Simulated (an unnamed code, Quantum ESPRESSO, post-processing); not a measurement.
Entries from a set of simulations; values are calculated unless marked as measured.

```
Ballistic transmission: vacuum gap of 3.5 Å between two Pt(111) faces
1.0
     2.80721    0.00000    0.00000
     1.40361    2.43112    0.00000
     0.00000    0.00000   42.46537
Pt
18
Direct
  0.00000 0.00000 0.00000
  0.33333 0.33333 0.05398
  0.66667 0.66667 0.10795
  0.00000 0.00000 0.16193
  0.33333 0.33333 0.21590
  0.66667 0.66667 0.26988
  0.00000 0.00000 0.32385
  0.33333 0.33333 0.37783
  0.66667 0.66667 0.43180
  0.00000 0.00000 0.51422
  0.33333 0.33333 0.56820
  0.66667 0.66667 0.62217
  0.00000 0.00000 0.67615
  0.33333 0.33333 0.73012
  0.66667 0.66667 0.78410
  0.00000 0.00000 0.83807
  0.33333 0.33333 0.89205
  0.66667 0.66667 0.94602
# method: plane-wave DFT, LDA, GBRV ultrasoft pseudopotentials (and 3 further levels or steps)
# program: Quantum ESPRESSO 7.5, the unnamed code and post-processing
# settings of one run: cutoff 40 Ry, smearing, Marzari-Vanderbilt smearing, smearing width 0.01 Ry, SCF threshold 1.00e-7 Ry, gbrv-lda-1.5 potentials, 10×10×1 k-mesh, mpi ranks 4, pools 4, omp threads 1
# notes: The program’s warnings: large negative density. The mean rests on 19 distinct points, the heaviest weighing 0.08, and the mesh was not tested, so even the second digit is unsure. The geometry is as built, not relaxed, and the leads are short. Semilocal functionals lack the image potential in a vacuum gap. Spin-orbit coupling is left out; depending on the atoms that carry the levels of interest, it can split and shift them by tenths of an eV to an eV or more.
# conductance from T at the Fermi level, a cell (G₀ = 2e²/h): 0.563 G₀
# conductance per area: 639 S/μm²
# lead channels per spin: 1.89
# the same conductance by the unnamed code: 0.556 G₀
```

Wall times in the study that this comes from, which may hold more runs than are used here (LDA, Pt, 18 atoms), on shared hosts:

| program | run | k-mesh | cutoff | hardware | runs | wall time |
| --- | --- | --- | --- | --- | --- | --- |
| unnamed code | SCF and transmission | 10×10×1 | 420 eV | 4 threads of Arm Neoverse V2 | 1 | 20 s |

Each time is that of one step. Some steps read the files of earlier runs, which need not all be listed here.

[Logs are printed without paths, hosts, clocks, repeated set-up lines and the standing remarks that a program may print on its own settings, such as how far it seeks lower states.]

[Hosts, paths, dates, database ids (printed as entryN), source tags and the programs' standing remarks are cut or masked in the printed files.]

[Maps of the electrostatic potential energy from the unnamed code leave out the sawtooth potential of an applied field or a dipole correction, so their vacuum need not be flat; planar profiles and work functions include it.]
